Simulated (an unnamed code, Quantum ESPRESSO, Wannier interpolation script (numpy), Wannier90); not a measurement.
# honeycomb GaBi sheet capped with F on both sides: intrinsic spin Hall effect, part 2 of 2

Aim: the intrinsic spin Hall conductivity of honeycomb GaBi sheet capped with F on both sides and its change with filling.

unnamed code; PBE, plane waves, spinors with spin–orbit coupling; Wannier interpolation.

So far. Step 4 (Self-consistent run): The run, held to time reversal, converged; its Fermi energy lies at -3.86 eV on this program's zero. Step 5 (Topological invariants): The Z₂ index is 1: the filled bands are those of a quantum spin Hall system, with protected edge states across the direct gap.

**6. Wannier functions**

Level of this step: PBE plane-wave DFT on spinors with spin-orbit coupling, PAW potentials; Wannier functions (unnamed code).

Hall sums need up to millions of k-points, far too many to solve directly. Wannier functions carry the Hamiltonian from a coarse mesh to any point. States in the frozen window are kept exactly on the mesh, and the wide outer window gives the s and p orbitals states to project on.

Trial orbitals: Ga 4s, Ga 4p, Ga 3d, Bi 6s, Bi 6p, Bi 5d, F 2s and F 2p (52 spinor functions). The windows are counted from -3.79 eV, midway between the highest filled and the lowest empty state of the run before: outer to 12.6 eV above it, frozen to 3.4 eV.

The input, input.yaml:

```yaml
crystal:
  lattice:
    - [4.8581757509, 0.0, 0.0]
    - [-2.4290878754, 4.2073036163, 0.0]
    - [0.0, 0.0, 17.44]
  atoms:
    - { symbol: Ga, position: [0.3333333333, 0.6666666667, 0.5183089941] }
    - { symbol: Bi, position: [0.6666666667, 0.3333333333, 0.4885034027] }
    - { symbol: F, position: [0.3333333333, 0.6666666667, 0.6215067089] }
    - { symbol: F, position: [0.6666666667, 0.3333333333, 0.3716808944] }
kpoints:
  mp_grid: { grid: [5, 5, 1] }
scf:
  occupations: { method: fermi_dirac, width: 0.05 }
  n_extra_bands: 12
  max_iter: 120
hamiltonian:
  xc: pbe
magnetization:
  noncollinear: true
  spin_orbit: true
checkpoint:
  read: ck
output:
  wannier:
    kmesh: [3, 3, 1]
    projections:
      - { species: Ga, l: s, shell: 4 }
      - { species: Ga, l: p, shell: 4 }
      - { species: Ga, l: d, shell: 3 }
      - { species: Bi, l: s, shell: 6 }
      - { species: Bi, l: p, shell: 6 }
      - { species: Bi, l: d, shell: 5 }
      - { species: F, l: s, shell: 2 }
      - { species: F, l: p, shell: 2 }
    seedname: w
    disentanglement: { window: [-29.24, 8.76], frozen_window: [-29.24, -0.41] }
```

Started as:

```sh
dft run input.yaml --threads 4 --pin off --max-ram 10240MiB --backend cpu --events-out ev --progress --plain --runs-dir out
```

Numbers of over 12 decimals in the logs are rounded to 6 here.

Output:

```text
[...]
Crystal: 4 atoms, lattice volume = 356.470 Å³
Basis set: ecut = 420 eV, 6953 PW (Γ)
Bands: 54, of which v1, the nominal top of the filled ones, is band 42 counted from 1 (41 counted from 0)
Symmetry: 6 space group operations + 6 with time reversal
[...]
k-points: 5 of 25 (time reversal used)
Projection manifold: j_resolved (fully-relativistic pseudo-atomic orbitals)
[...]
SCF iter   3: F=-17837.746917 eV  HF=-17837.746917 eV  |F-HF|=5.13e-9  |Δ(HF+E_count)|=   5.33e-8  Δρ=2.08e-6  dr2=1.00e-8  dr2_m=0.00e0 (ungated)  ethr=9.00e-11  |M|=0.00e0 ∫|m|=0.00e0 μB  |m|>n=0.0e0 m-floor=0.0e0 τ_xc=0.0e0  ⟨swp⟩=1.0  Hψ=652  notcnv=0
SCF 1 converged in 3 iterations: F = -17837.746917 eV  dr2 = 1.00e-8
[...]
the Wannier pass solved 5 of the 9 points of its mesh, and has the states at the others by symmetry: states obtained by the crystal's operations at points that were solved too leave a residual of 4.99e-13 eV (read by the count's bands and the next), within 6.67e-6 eV
[...]
SCF converged after 3 iterations
Magnetization: |M| = 0.0000 μB,  M = (+0.0000, +0.0000, +0.0000) μB
Absolute magnetization: 0.0000 μB (∫|m|)
  site 0: m = (+0.0000, +0.0000, +0.0000) μB, |m| = 0.0000 μB  (R = 0.74 Å)
  site 1: m = (+0.0000, +0.0000, +0.0000) μB, |m| = 0.0000 μB  (R = 0.84 Å)
  site 2: m = (+0.0000, +0.0000, +0.0000) μB, |m| = 0.0000 μB  (R = 0.74 Å)
  site 3: m = (+0.0000, +0.0000, +0.0000) μB, |m| = 0.0000 μB  (R = 0.84 Å)
Free energy (F): -17837.746917 eV
[...]
Internal energy: -17837.746905 eV  (E = F + TS)
E sigma→0 (E₀):  -17837.746911 eV
Entropy (-TS):   -0.000012 eV (-0.003 meV/atom)
Fermi energy:    -3.855484 eV
[...]
--- Band table (eV; the first three rows and the last of 5) ---
  k-point 0: bands = [... 38 lower, -4.9382, -4.9382, -4.5066, -4.5066, -3.4120, -3.4120, -2.0538, -2.0538, ... 8 higher]
  k-point 1: bands = [... 38 lower, -6.0700, -5.8865, -4.4983, -4.3577, -2.7757, -2.5689, -1.8280, -1.7099, ... 8 higher]
  k-point 2: bands = [... 38 lower, -6.5141, -6.4747, -4.7579, -4.7285, -2.5286, -2.4726, -1.2434, -1.2066, ... 8 higher]
  k-point 4: bands = [... 38 lower, -6.5854, -6.5148, -5.5375, -5.0000, -1.8553, -1.0143, -0.7837, -0.6353, ... 8 higher]
```

The job ended after 27 s (4 threads of Arm Neoverse V2, shared host; peak memory 1.7 GiB; 1.7 min of CPU time).

The run wrote the overlaps, projections and energies for the next step.

**7. Berry-phase sums**

The spin Berry curvature peaks sharply where spin–orbit coupling splits states near the Fermi energy, so the sum is repeated on finer meshes, and a temperature smooths the occupation step.

A script picks the subspace from the projections, lowers the spread by a short descent, and takes spin and orbital operators from the orthonormalised projections. Pairs of states closer than 0.02 eV are damped in the spin and orbital sums (the key broadening serves the optics alone). Meshes are rounded to multiples of the Wannier mesh, and the results are averaged over the point group, which imposes its zeros and equalities. The tops of the windows are set anew from the energies on the Wannier mesh. The cell holds 17.4 Å along the normal, vacuum included. Logs give S/cm of that cell; tables and results give the sheet's conductance, and components with a current or field along the normal have no meaning.

The input, berry.in:

```
seed = w
model = projections
fermi_energy = -3.79079
temperature = 100
threads = 4
meshes = 39 39 1  84 84 1  123 123 1
reduce_mesh = true
outer_window = -29.24 8.32
frozen_window = -29.24 -0.41
subspace_iterations = 15
spread_steps = 150
start = atomic
broadening = 0.1
plane = -0.5 -0.5 -0.0  1 0 0  0 1 0
plane_points = 61
bands_file = bands.tsv
path = 0 0 0  0.5 0 -0  0.33333333 0.33333333 -0  0 0 0
check_window = 1.88
```

Started as:

```sh
python berry.py berry.in
```

Output:

```text
Wannier interpolation of Berry-phase quantities

 bands 86, functions 52, k-points 9 (3 3 1), neighbours 8
 states in the outer window: 74 to 85; frozen: 44 to 46
 subspace: Omega_I = 35.5654 A^2 after 15 iterations; least singular value of the projections 4.28e-01; spread descent 150 steps; share on the trial orbitals 0.9904
 total spread 41.5188 A^2
   n      centre (A)                     spread (A^2)
   1   -0.7466    3.2368    9.1435     1.6320
   2   -0.7474    3.2356    9.1431     1.6313
   3   -0.0016    2.8065    8.1687     2.0133
   4   -0.0009    2.8063    8.1687     2.0129
   5    0.7483    3.2341    9.1404     1.6298
   6    0.7476    3.2354    9.1411     1.6306
[...]
sums are averaged over 12 operations of the point group (6 with time reversal)

 bands on the path within 1.88 eV of the Fermi level: miss against the run's own, r.m.s. 53.1 meV, largest 207 meV (365 levels)
 model ready after 5 s

 anomalous Hall conductivity at the Fermi level (S/cm)
   mesh            T = 0: yz          zx          xy    |  T: yz          zx          xy       seconds   points summed
   39   39    1          0.0         0.0         0.0  |         0.0         0.0         0.0       2.3      1521
   84   84    1          0.0         0.0         0.0  |         0.0         0.0         0.0       1.1       720
  123  123    1          0.0         0.0         0.0  |         0.0         0.0         0.0       2.2      1449
 mesh 39 39 1: spin Hall z:xy x:yz y:zx     227.2       1.6       5.5; orbital    -195.4     -18.3     -38.8; Nernst   0.000   0.000   0.000
 mesh 84 84 1: spin Hall z:xy x:yz y:zx     225.7       1.6       5.5; orbital    -193.6     -18.3     -38.6; Nernst   0.000   0.000   0.000
 mesh 123 123 1: spin Hall z:xy x:yz y:zx     225.7       1.6       5.5; orbital    -193.6     -18.3     -38.6; Nernst   0.000   0.000   0.000
 largest part removed by the averaging on the shifted mesh 39 39 1 (noise of model and mesh): ahc 0, shc 1, ohc 4

 at the Fermi level, T = 100 K: states below 42.000, density of states 0.000 /eV a cell
[...]
plasma energies xx yy zz (eV):    0.000    0.000    0.000
[...]
spin Hall conductivity ((hbar/e) S/cm); rows current, columns field
   x       -10.4        0.0        0.0
             0.0       10.4        1.6
             0.0       -5.5        0.0
   y         0.0       10.4       -1.6
            10.4        0.0        0.0
             5.5        0.0        0.0
   z         0.0      225.7        0.0
          -225.7        0.0        0.0
             0.0        0.0        0.0
 orbital (atom-centred) Hall conductivity ((hbar/e) S/cm); rows current, columns field
   x       -66.0        0.0        0.0
             0.0       66.0      -18.3
             0.0       38.6        0.0
   y         0.0       66.0       18.3
            66.0        0.0        0.0
           -38.6        0.0        0.0
   z         0.0     -193.6        0.0
           193.6        0.0        0.0
             0.0        0.0        0.0
[...]
curvature map on 61 x 61 points: largest |Omega| x y z (A^2)        0.5        0.7       26.4

 done after 17 s
```

It took 17 s on 4 threads; peak memory 0.22 GiB; 34 s of CPU time.

The model misses the run's bands near the Fermi energy by more than 50 meV r.m.s. or 400 meV, so its sums are not taken as properties.

Numbers from this step:

```yaml
least_singular_value_of_the_projections: 0.4281
miss_along_the_path_near_the_fermi_energy_r_m_s: 0.05312 eV
miss_along_the_path_near_the_fermi_energy_largest: 0.2072 eV
```

**8. Outcome**

| Property | Result |
| --- | --- |
| Hall conductivities | none obtained |

In words: No Hall value is taken from this chain: the model missed its limits, as told above.

[Logs and program files are shortened in this print: banners, set-up blocks, solver, clock and traceback lines can be left out without a mark of their own.]

[Logs are printed without paths, hosts, clocks, repeated set-up lines and the standing remarks that a program may print on its own settings, such as how far it seeks lower states.]

[Hosts, paths, dates, database ids (printed as entryN), source tags and the programs' standing remarks are cut or masked in the printed files.]

[Where a cell is said to come from a database of computed structures, the database is the Materials Project.]

[Lattice constants of own cells that a recipe calls measured were typed without a cited source.]

[This study's Quantum ESPRESSO runs used version 7.5.]
